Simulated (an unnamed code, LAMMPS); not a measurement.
**A faulty run on Li+ TFSI- in propylene carbonate and sulfolane at 400 K (145 atoms)**

Program: the unnamed code. The cell: 25 O, 8 S, 38 C, 66 H, 1 N, 6 F and 1 Li.

Input file input.yaml:

```yaml
crystal:
  lattice:
    - [11.75984, 0.0, 0.0]
    - [0.0, 11.75984, 0.0]
    - [0.0, 0.0, 11.75984]
  atoms:
    - { symbol: O, position: [0.31475, 0.38552, 0.16182] }
    - { symbol: S, position: [0.28379, 0.3469, 0.04391] }
    - { symbol: O, position: [0.1914, 0.26521, 0.03023] }
    - { symbol: C, position: [0.24531, 0.46917, 0.95882] }
    - { symbol: C, position: [0.36087, 0.50218, 0.90506] }
    - { symbol: C, position: [0.41351, 0.38798, 0.87068] }
    - { symbol: C, position: [0.41032, 0.31137, 0.97514] }
    - { symbol: H, position: [0.18455, 0.43931, 0.89795] }
    - { symbol: H, position: [0.2208, 0.54478, 0.01494] }
    - { symbol: H, position: [0.35162, 0.55205, 0.82953] }
    - { symbol: H, position: [0.41546, 0.54262, 0.96847] }
    - { symbol: H, position: [0.366, 0.34825, 0.79768] }
    - { symbol: H, position: [0.50098, 0.39849, 0.83663] }
    - { symbol: H, position: [0.48262, 0.33106, 0.03338] }
    - { symbol: H, position: [0.40013, 0.21821, 0.94528] }
    - { symbol: O, position: [0.48609, 0.77753, 0.44564] }
    - { symbol: S, position: [0.53924, 0.69318, 0.52078] }
    - { symbol: O, position: [0.50606, 0.57301, 0.53218] }
    [... 121 atom lines left out ...]
    - { symbol: H, position: [0.53732, 0.23175, 0.54741] }
    - { symbol: H, position: [0.40833, 0.30472, 0.55958] }
    - { symbol: H, position: [0.43153, 0.41325, 0.38582] }
    - { symbol: H, position: [0.42357, 0.15686, 0.40168] }
    - { symbol: H, position: [0.30942, 0.25415, 0.37254] }
    - { symbol: Li, position: [0.04303, 0.19636, 0.97477] }
kpoints:
  mp_grid: { grid: [1, 1, 1] }
hamiltonian:
  xc: pbe
  dispersion: d4
scf:
  occupations: { method: fermi_dirac, width: 0.025 }
  eigensolver: { kind: { support_functions: { accuracy: medium, radius: 1.5 } } }
  max_iter: 75
output:
  forces: true
```

The run is started by

```sh
dft run input.yaml --threads 4 --pin off --max-ram 8192MiB --backend cpu --events-out ev --progress --plain --runs-dir out
```

What it wrote:

```text
Warning: scf.eigensolver.kind.support_functions: disabling space-group detection — the functions' gradient is summed over unrotated k-points, so no spatial operation reduces the k-mesh or symmetrises the density; time reversal is kept, so that k and −k are solved as one point where they differ and the mesh holds both, and exact exchange and, on two spinor components, a DFT+U term hold to it where the run has them: [...]
Warning: basis.ecutwfc = 631 eV, auto-derived: no grid that the accuracy of the support functions lays serves the files at the lower one that their records recommend; a deck with other species or settings can derive another value
settings of this run that can trade accuracy for cost: scf.eigensolver.kind.support_functions [...]
Engine: dft, aarch64-unknown-linux-gnu
Pseudopotentials: kind: paw
Pseudopotential: O, paw, valence charge 6, recommended cutoff 420 eV (normal), O.paw
Pseudopotential: S, paw, valence charge 6, recommended cutoff 420 eV (normal), S.paw
Pseudopotential: C, paw, valence charge 4, recommended cutoff 420 eV (normal), C.paw
Pseudopotential: H, paw, valence charge 1, recommended cutoff 420 eV (normal), H.paw
Pseudopotential: N, paw, valence charge 5, recommended cutoff 420 eV (normal), N.paw
Pseudopotential: F, paw, valence charge 7, recommended cutoff 420 eV (normal), F.paw
Pseudopotential: Li, paw, valence charge 3, recommended cutoff 420 eV (normal), Li.paw
[... 5 lines on functional and potentials left out ...]
Error: SCF: the radius of support functions is under 3.30 Å, the least for these sites at the functions' level (scf.eigensolver.kind.support_functions.accuracy). Use scf.eigensolver.kind: auto, or type scf.eigensolver.kind.support_functions.radius at least as long, [...]
```

Run time: 7.8 s. Hardware: 4 threads of Arm Neoverse V2, shared host; peak memory 0.59 GiB.

Q: Name the fault and the fix.

A radius far too short: support_functions.accuracy = "medium" and support_functions.radius = 1.5.

The fix is to leave the radius at the level's default.

The run ended with an error.

[Logs are printed without paths, hosts, clocks, repeated set-up lines and the standing remarks that a program may print on its own settings, such as how far it seeks lower states.]

[Hosts, paths, dates, database ids (printed as entryN), source tags and the programs' standing remarks are cut or masked in the printed files.]
